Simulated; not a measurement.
# SiC/AlN/Zr: a contact from a semiconductor to a metal, part 4 of 5

Wanted: barrier heights, local density of states and T(E) for SiC/AlN/Zr. The semiconductor is SiC zinc blende(111), undoped, with its far face capped by hydrogen, and the metal is Zr hcp(0001), with AlN zinc blende(111) between them (whole bilayers). After relaxation the nearest pair at the metal is Zr–Al at 3.26 Å, at a slant. The common net has a side of 3.097 Å, which strains the semiconductor by +0.0 %, the layer between by -0.5 % and the metal by -4.1 %, against typed lattice constants near PBE's. The first steps treat the bulk crystals alone.

PBE DFT, plane waves, PAW files (the session's first sound run).

So far, transmission at the Fermi level (a spin, zone mean): step 5 (T(E) from the semiconductor into the metal, atomic planes …) 0.0133. Also channels of the lower lead: step 5 0.0278.

**6. The contact's transmission, atomic planes in the barrier 6, gap between the electrodes 10.39 Å**

Level of this step: PBE DFT, plane waves, PAW files; ballistic transmission by layer matching between semi-infinite leads.

System of this step: SiC/AlN/Zr. The cell holds 33 atoms: 7 C, 7 Si, 3 N, 3 Al, 12 Zr and 1 H. Its edges and angles: a = 3.097 Å, b = 3.097 Å, c = 70.897 Å, α = 90.0°, β = 90.0°, γ = 120.0°. Regions: left electrode, 14 atoms (7 C and 7 Si); barrier, 6 atoms (3 N and 3 Al); right electrode, 12 atoms (12 Zr). Vacuum lies along c.

A thicker layer between them.

input.yaml reads:

```yaml
crystal:
  lattice:
    - [3.097, 0.0, 0.0]
    - [-1.5485, 2.6820806755, 0.0]
    - [0.0, 0.0, 70.8970995476]
  atoms:
    - { symbol: C, position: [0.66666667, 0.33333333, 0.1142500899] }
    - { symbol: Si, position: [0.0, 0.0, 0.1231659601] }
    - { symbol: C, position: [0.0, 0.0, 0.1499168866] }
    - { symbol: Si, position: [0.33333333, 0.66666667, 0.1588327567] }
    - { symbol: C, position: [0.33333333, 0.66666667, 0.1855836832] }
    - { symbol: Si, position: [0.66666667, 0.33333333, 0.1944995534] }
    - { symbol: C, position: [0.66666667, 0.33333333, 0.2212504798] }
    - { symbol: Si, position: [0.0, 0.0, 0.23016635] }
    - { symbol: C, position: [0.0, 0.0, 0.2569172764] }
    - { symbol: Si, position: [0.33333333, 0.66666667, 0.2658331466] }
    - { symbol: C, position: [0.33333333, 0.66666667, 0.2925840731] }
    - { symbol: Si, position: [0.66666667, 0.33333333, 0.3014999432] }
    - { symbol: C, position: [0.66666667, 0.33333333, 0.3284317452] }
    - { symbol: Si, position: [0.0, 0.0, 0.3368645485] }
    - { symbol: "N", position: [0.0, 0.0, 0.3622550243] }
    - { symbol: Al, position: [0.33333333, 0.66666667, 0.3721024299] }
    - { symbol: "N", position: [0.33333333, 0.66666667, 0.398276663] }
    - { symbol: Al, position: [0.66666667, 0.33333333, 0.4081613363] }
    - { symbol: "N", position: [0.66666667, 0.33333333, 0.434417046] }
    - { symbol: Al, position: [0.0, 0.0, 0.4449186085] }
    - { symbol: Zr, position: [0.33333333, 0.66666667, 0.4833958195] }
    - { symbol: Zr, position: [0.66666667, 0.33333333, 0.5205661501] }
    - { symbol: Zr, position: [0.33333333, 0.66666667, 0.5586552264] }
    - { symbol: Zr, position: [0.66666667, 0.33333333, 0.5967230184] }
    - { symbol: Zr, position: [0.33333333, 0.66666667, 0.6347908104] }
    - { symbol: Zr, position: [0.66666667, 0.33333333, 0.6728586024] }
    - { symbol: Zr, position: [0.33333333, 0.66666667, 0.7109263944] }
    - { symbol: Zr, position: [0.66666667, 0.33333333, 0.7489941864] }
    - { symbol: Zr, position: [0.33333333, 0.66666667, 0.7870619784] }
    - { symbol: Zr, position: [0.66666667, 0.33333333, 0.8251297704] }
    - { symbol: Zr, position: [0.33333333, 0.66666667, 0.8631975624] }
    - { symbol: Zr, position: [0.66666667, 0.33333333, 0.9012653544] }
    - { symbol: H, position: [0.66666667, 0.33333333, 0.0987346456] }
kpoints:
  mp_grid: { grid: [12, 12, 1] }
scf:
  occupations: { method: fermi_dirac, width: 0.1 }
  max_iter: 150
hamiltonian:
  xc: pbe
efield:
  axis: 3
  dipole_correction: true
output:
  transmission:
    kmesh: [18, 18]
    e_range: [-2.5, 2.5]
    de: 0.05
    leads: [[5, 7], [26, 28]]
  dos: { projected: true, e_range: [-6, 5], de: 0.05 }
  write_potential: true
  write_density: true
  volumetric_format: npy
```

On the command line:

```bash
dft run input.yaml --threads 4 --pin off --max-ram 16384MiB --backend cpu --events-out ev --progress --plain --runs-dir out
```

Numbers of over 12 decimals in the logs are rounded to 6 here.

Log:

```text
[...]
Crystal: 33 atoms, lattice volume = 588.900 Å³
Basis set: ecut = 420 eV, 11469 PW (Γ)
Bands: 146, of which v1, the nominal top of the filled ones, is band 113 counted from 1 (112 counted from 0)
Symmetry: 6 space group operations
[...]
k-points: 19 of 144 (time reversal used)
[...]
SCF iter   1: F=—  HF=-59203.278172 eV  |F-HF|=—  |Δ(HF+E_count)|=         —  Δρ=6.53e-3  dr2=7.37e1  ethr=1.77e-3  p=-0.018 e·Å  D=-5.57e-3 V/Å  ΔV_dip=0.39 eV  dr2_dipole=6.75e1  V_vac-E_F(+/−)=4.25/3.97 eV  ⟨swp⟩=7.9  Hψ=13736  notcnv=0  defer=14
[...]
SCF iter  16: F=-59202.838327 eV  HF=-59202.838327 eV  |F-HF|=5.80e-8  |Δ(HF+E_count)|=   7.52e-9  Δρ=1.06e-6  dr2=5.89e-8  ethr=4.44e-11  p=-0.067 e·Å  D=-2.06e-2 V/Å  ΔV_dip=1.46 eV  dr2_dipole=4.64e-9  V_vac-E_F(+/−)=4.11/2.76 eV  ⟨swp⟩=25.8  Hψ=8542  notcnv=0
[...]
SCF 1 converged in 16 iterations: F = -59202.838327 eV  dr2 = 5.89e-8
[...]
transmission: 237 of 2368 steps passed
transmission: 474 of 2368 steps passed
[...]
transmission: 2368 of 2368 steps passed
[...]
SCF converged after 16 iterations
Free energy (F): -59202.838327 eV
[...]
Internal energy: -59202.323498 eV  (E = F + TS)
E sigma→0 (E₀):  -59202.580913 eV
Entropy (-TS):   -0.514829 eV (-15.601 meV/atom)
Fermi energy:    9.839347 eV
Dipole field:    D = -0.020562 V/Å  (p = -0.066919 e·Å, saw-weighted, corrected)
Work function:   Φ+ = 4.1051 eV (in doubt: plateau slope 7.3e-1 eV/Å)   Φ− = 2.7619 eV (in doubt: plateau slope 1.0e-2 eV/Å)
[...]
--- Band table (eV; the first three rows and the last of 19) ---
  k-point 0: bands = [... 109 lower, 10.1318, 10.1813, 10.3614, 10.4973, 10.8816, 10.8816, 10.8868, 10.8868, ... 29 higher]
  k-point 1: bands = [... 109 lower, 10.0725, 10.1103, 10.1405, 10.2114, 10.6329, 10.6474, 10.6858, 10.7272, ... 29 higher]
  k-point 2: bands = [... 109 lower, 9.8023, 9.8477, 9.9081, 9.9462, 10.1145, 10.1727, 10.2955, 10.3488, ... 29 higher]
  k-point 18: bands = [... 109 lower, 9.0178, 9.0644, 9.2584, 9.9397, 9.9485, 9.9569, 9.9592, 9.9690, ... 29 higher]
--- Transmission ---
  basis      : 73 plane waves across, 64 finite elements along
  points     : 37, standing for a mesh of 18 x 18
[...]
channels       : 2.777778e-2 a spin
[...]
slowest decay  : 0.0722 /Å at (0.4444, 0.0556)
[...]
channels       : 6.820988e-1 a spin
[...]
slowest decay  : 0.0016 /Å at (0.1111, 0.1111)
  junction   : crystal 0 to crystal 1, 16.95 to 48.36 Å
    transmission   : 3.681981e-3 a spin
[...]
```

It took 3.8 min on 4 threads of Arm Neoverse V2, shared host; peak memory 3.1 GiB; 13 min of CPU time.

Numbers from this step:

| Item | Value |
| --- | --- |
| free energy | -59202.8383 eV |
| Fermi energy | 9.839 eV |
| transmission at the Fermi level (a spin, zone mean) | 0.003682 |
| potential step in the lower lead | 115.7 meV |

One spin. The transmission, zone mean by energy, zero at the Fermi level:

| energy (eV) | transmission, zone mean |
| --- | --- |
| -2.400 | 0.00167 |
| -2.200 | 8.2e-4 |
| -2.000 | 1.7e-4 |
| -1.800 | 1.6e-5 |
| -1.600 | 0 |
| -1.400 | 0 |
| -1.200 | 0 |
| -1.000 | 0 |
| -0.800 | 0 |
| -0.600 | 0 |
| -0.400 | 0 |
| -0.200 | 0 |
| 0.000 | 0.00368 |
| 0.200 | 0.00238 |
| 0.400 | 0 |
| 0.600 | 0.0662 |
| 0.800 | 0.108 |
| 1.000 | 0.106 |
| 1.200 | 0.163 |
| 1.400 | 0.160 |
| 1.500 | 0.168 |
| 1.600 | 0.149 |
| 1.800 | 0.110 |
| 2.000 | 0.102 |
| 2.200 | 0.0898 |
| 2.400 | 0.0869 |

One spin. Table of open channels, zone mean by energy, zero at the Fermi level:

| energy (eV) | lower lead | upper lead |
| --- | --- | --- |
| -2.50 | 0.972 | 1.01 |
| -2.35 | 0.75 | 0.833 |
| -2.25 | 0.657 | 0.769 |
| -2.10 | 0.472 | 0.880 |
| -1.95 | 0.398 | 0.830 |
| -1.80 | 0.287 | 0.590 |
| -1.70 | 0.157 | 0.664 |
| -1.55 | 0.0648 | 0.590 |
| -1.40 | 0 | 0.645 |
| -1.30 | 0 | 0.75 |
| -1.15 | 0 | 0.954 |
| -1.00 | 0 | 0.954 |
| -0.90 | 0 | 1.18 |
| -0.75 | 0 | 1.21 |
| -0.60 | 0 | 1.32 |
| -0.45 | 0 | 1.01 |
| -0.35 | 0 | 0.954 |
| -0.20 | 0 | 0.682 |
| -0.05 | 0.00926 | 0.608 |
| 0.00 | 0.0278 | 0.682 |
| 0.05 | 0.0278 | 1.16 |
| 0.20 | 0.0648 | 1.13 |
| 0.35 | 0.120 | 1.24 |
| 0.45 | 0.120 | 1.22 |
| 0.60 | 0.176 | 1.16 |
| 0.75 | 0.176 | 1.19 |
| 0.90 | 0.231 | 0.898 |
| 1.00 | 0.306 | 0.880 |
| 1.15 | 0.306 | 0.849 |
| 1.30 | 0.343 | 0.849 |
| 1.40 | 0.361 | 1.02 |
| 1.55 | 0.472 | 1.02 |
| 1.70 | 0.528 | 1.09 |
| 1.80 | 0.565 | 1.13 |
| 1.95 | 0.602 | 1.25 |
| 2.10 | 0.639 | 1.27 |
| 2.25 | 0.713 | 1.15 |
| 2.35 | 0.806 | 1.13 |
| 2.50 | 0.898 | 1.18 |

Transmission over k1 and k2. At 0.0000 eV from the Fermi level.

Ten even steps from '_' (0.000) to '@' (0.202):
```
__==______________==________________
____________________________________
____________________________________
____________________________________
____________________________________
____________________________________
____________________________________
____________________________________
@@==______________________________==
____________________________________
____________________________________
____________________________________
____________________________________
____________________________________
____________________________________
____________________________________
__________________==______________==
@@________________@@________________
```
Columns: k1 (b1) from -0.5 to 0.444; rows upwards: k2 (b2) from -0.5 to 0.444.

Projected DOS an atom over height of the atomic layer and energy from the Fermi level. Layers: H C Si C Si C Si C Si C Si C Si C Si N Al N Al N Al Zr Zr Zr Zr Zr Zr Zr Zr Zr Zr Zr Zr; projections on atoms miss part of the total, and the computed bands can run out at the top of the range; a column is the mean of 3 neighbouring layers, the last of those left over.

Ten even steps from '0' (0.00 states/eV) to '9' (1.70 states/eV), each cell a mean:
```
00001104445
00000006667
00001007777
00000017666
00000007888
00000009999
00000006779
00000006546
00000007888
00000017778
00000016555
11000007777
12110017777
13220026665
24231122332
13232221111
23232321111
13232530000
13233420000
12232420000
12122420000
21222310000
```
Columns: height of the atomic layer (Å) from 7.94 to 61.2 (not evenly spaced); rows upwards: energy from the Fermi level (eV) from -6 to 2.65.

The semiconductor's channels close between -1.55 and -0.15 eV. In the worse lead the potential repeats within 116 meV, which the program flags as too much for a lead, so a field runs through the lead, as a polar stacking gives, or the lead is short. At one or more of this run's solves the program warned of density in the dipole ramp over its bound, where dipole, forces and levels can be off.

**7. The contact's transmission, atomic planes in the barrier 8, gap between the electrodes 12.95 Å**

System of this step: SiC/AlN/Zr. The cell holds 35 atoms: 7 C, 7 Si, 4 N, 4 Al, 12 Zr and 1 H. Cell: a = 3.097 Å, b = 3.097 Å, c = 73.459 Å, α = 90.0°, β = 90.0°, γ = 120.0°. Regions: left electrode, 14 atoms (7 C and 7 Si); barrier, 8 atoms (4 N and 4 Al); right electrode, 12 atoms (12 Zr). Vacuum lies along c.

A thicker layer between them.

input.yaml reads:

```yaml
crystal:
  lattice:
    - [3.097, 0.0, 0.0]
    - [-1.5485, 2.6820806755, 0.0]
    - [0.0, 0.0, 73.4593478805]
  atoms:
    - { symbol: C, position: [0.66666667, 0.33333333, 0.1102650681] }
    - { symbol: Si, position: [0.0, 0.0, 0.1188699544] }
    - { symbol: C, position: [0.0, 0.0, 0.1446878136] }
    - { symbol: Si, position: [0.33333333, 0.66666667, 0.1532926998] }
    - { symbol: C, position: [0.33333333, 0.66666667, 0.179110559] }
    - { symbol: Si, position: [0.66666667, 0.33333333, 0.1877154453] }
    - { symbol: C, position: [0.66666667, 0.33333333, 0.2135333044] }
    - { symbol: Si, position: [0.0, 0.0, 0.2221381907] }
    - { symbol: C, position: [0.0, 0.0, 0.2479560498] }
    - { symbol: Si, position: [0.33333333, 0.66666667, 0.2565609361] }
    - { symbol: C, position: [0.33333333, 0.66666667, 0.2823787952] }
    - { symbol: Si, position: [0.66666667, 0.33333333, 0.2909836815] }
    - { symbol: C, position: [0.66666667, 0.33333333, 0.3169761073] }
    - { symbol: Si, position: [0.0, 0.0, 0.325114776] }
    - { symbol: "N", position: [0.0, 0.0, 0.3496196367] }
    - { symbol: Al, position: [0.33333333, 0.66666667, 0.3591235667] }
    - { symbol: "N", position: [0.33333333, 0.66666667, 0.3843848474] }
    - { symbol: Al, position: [0.66666667, 0.33333333, 0.3939247451] }
    - { symbol: "N", position: [0.66666667, 0.33333333, 0.4192646606] }
    - { symbol: Al, position: [0.0, 0.0, 0.4288045584] }
    - { symbol: "N", position: [0.0, 0.0, 0.4541444738] }
    - { symbol: Al, position: [0.33333333, 0.66666667, 0.4642797438] }
    - { symbol: Zr, position: [0.66666667, 0.33333333, 0.5014148768] }
    - { symbol: Zr, position: [0.0, 0.0, 0.5372887132] }
    - { symbol: Zr, position: [0.66666667, 0.33333333, 0.5740492497] }
    - { symbol: Zr, position: [0.0, 0.0, 0.6107892442] }
    - { symbol: Zr, position: [0.66666667, 0.33333333, 0.6475292387] }
    - { symbol: Zr, position: [0.0, 0.0, 0.6842692332] }
    - { symbol: Zr, position: [0.66666667, 0.33333333, 0.7210092278] }
    - { symbol: Zr, position: [0.0, 0.0, 0.7577492223] }
    - { symbol: Zr, position: [0.66666667, 0.33333333, 0.7944892168] }
    - { symbol: Zr, position: [0.0, 0.0, 0.8312292113] }
    - { symbol: Zr, position: [0.66666667, 0.33333333, 0.8679692058] }
    - { symbol: Zr, position: [0.0, 0.0, 0.9047092004] }
    - { symbol: H, position: [0.66666667, 0.33333333, 0.0952907996] }
kpoints:
  mp_grid: { grid: [12, 12, 1] }
scf:
  occupations: { method: fermi_dirac, width: 0.1 }
  max_iter: 150
hamiltonian:
  xc: pbe
efield:
  axis: 3
  dipole_correction: true
output:
  transmission:
    kmesh: [18, 18]
    e_range: [-2.5, 2.5]
    de: 0.05
    leads: [[5, 7], [28, 30]]
  dos: { projected: true, e_range: [-6, 5], de: 0.05 }
  write_potential: true
  write_density: true
  volumetric_format: npy
```

Log:

```text
[...]
Crystal: 35 atoms, lattice volume = 610.183 Å³
Basis set: ecut = 420 eV, 11861 PW (Γ)
Bands: 152, of which v1, the nominal top of the filled ones, is band 117 counted from 1 (116 counted from 0)
Symmetry: 6 space group operations
[...]
k-points: 19 of 144 (time reversal used)
[...]
points     : 37, standing for a mesh of 18 x 18
[...]
channels       : 2.777778e-2 a spin
[...]
slowest decay  : 0.0735 /Å at (0.4444, 0.0556)
[...]
channels       : 6.820988e-1 a spin
[...]
slowest decay  : 0.0016 /Å at (0.1111, 0.1111)
  junction   : crystal 0 to crystal 1, 16.95 to 50.92 Å
    transmission   : 1.233543e-3 a spin
[...]
[key lines of the parts left out:]
SCF converged after 15 iterations
Free energy (F): -60127.003288 eV
Fermi energy:    9.832067 eV
Dipole field:    D = -0.019731 V/Å  (p = -0.066533 e·Å, saw-weighted, corrected)
Work function:   Φ+ = 4.0644 eV (in doubt: plateau slope 9.5e-1 eV/Å)   Φ− = 2.7651 eV (in doubt: plateau slope 1.5e-2 eV/Å)
```

It took 4 min on 4 threads; peak memory 3.3 GiB.

The semiconductor's channels close between -1.55 and -0.10 eV. In the worse lead the potential repeats within 115 meV, which the program flags as too much for a lead, so a field runs through the lead, as a polar stacking gives, or the lead is short. At one or more of this run's solves the program warned of density in the dipole ramp over its bound, where dipole, forces and levels can be off.

**8. The series together**

Times are for 4 threads of Arm Neoverse V2, shared host. The runs compared:

| no. | gap between the electrodes (Å) | potential step in the lower lead (meV) | time | memory (GiB) |
| --- | --- | --- | --- | --- |
| 1 | 7.83 | 110.2 | 3.7 min | 2.9 |
| 2 | 10.39 | 115.7 | 3.8 min | 3.1 |
| 3 | 12.95 | 114.8 | 4 min | 3.3 |

The runs together. The transmission, zone mean by energy, zero at the Fermi level:

| energy (eV) | 7.83 | 10.39 | 12.95 |
| --- | --- | --- | --- |
| -2.50 | 0.0188 | 0.00269 | 8.7e-4 |
| -2.35 | 0.0112 | 0.00143 | 2.6e-4 |
| -2.25 | 0.00812 | 9.6e-4 | 1.5e-4 |
| -2.10 | 0.00419 | 5.1e-4 | 8.0e-5 |
| -1.95 | 9.3e-4 | 9.1e-5 | 1.2e-5 |
| -1.80 | 1.8e-4 | 1.6e-5 | 1.9e-6 |
| -1.70 | 0 | 0 | 0 |
| -1.55 | 0 | 0 | 0 |
| -1.40 | 0 | 0 | 0 |
| -1.30 | 0 | 0 | 0 |
| -1.15 | 0 | 0 | 0 |
| -1.00 | 0 | 0 | 0 |
| -0.90 | 0 | 0 | 0 |
| -0.75 | 0 | 0 | 0 |
| -0.60 | 0 | 0 | 0 |
| -0.45 | 0 | 0 | 0 |
| -0.35 | 0 | 0 | 0 |
| -0.20 | 0 | 0 | 0 |
| -0.05 | 0.00528 | 0.00164 | 5.8e-4 |
| 0.00 | 0.0133 | 0.00368 | 0.00123 |
| 0.05 | 0.0142 | 0.00448 | 0.00164 |
| 0.20 | 0.00524 | 0.00238 | 0.00119 |
| 0.35 | 0 | 0 | 0 |
| 0.45 | 0.0274 | 0.0177 | 0.00980 |
| 0.60 | 0.111 | 0.0662 | 0.0391 |
| 0.75 | 0.149 | 0.101 | 0.0704 |
| 0.80 | 0.156 | 0.108 | 0.0769 |
| 0.90 | 0.108 | 0.0617 | 0.0472 |
| 1.00 | 0.150 | 0.106 | 0.0875 |
| 1.15 | 0.138 | 0.109 | 0.106 |
| 1.30 | 0.194 | 0.156 | 0.157 |
| 1.40 | 0.192 | 0.160 | 0.169 |
| 1.50 | 0.240 | 0.168 | 0.172 |
| 1.55 | 0.206 | 0.160 | 0.165 |
| 1.70 | 0.151 | 0.121 | 0.127 |
| 1.80 | 0.133 | 0.110 | 0.110 |
| 1.85 | 0.149 | 0.115 | 0.111 |
| 1.95 | 0.110 | 0.111 | 0.105 |
| 2.10 | 0.0741 | 0.0855 | 0.0722 |
| 2.25 | 0.0635 | 0.0917 | 0.0625 |
| 2.35 | 0.0771 | 0.0984 | 0.0517 |
| 2.45 | 0.0941 | 0.0873 | 0.0443 |
| 2.50 | 0.0859 | 0.0886 | 0.0414 |

[end of part 4 of 5]

[Logs are printed without paths, hosts, clocks, repeated set-up lines and the standing remarks that a program may print on its own settings, such as how far it seeks lower states.]

[Hosts, paths, dates, database ids (printed as entryN), source tags and the programs' standing remarks are cut or masked in the printed files.]
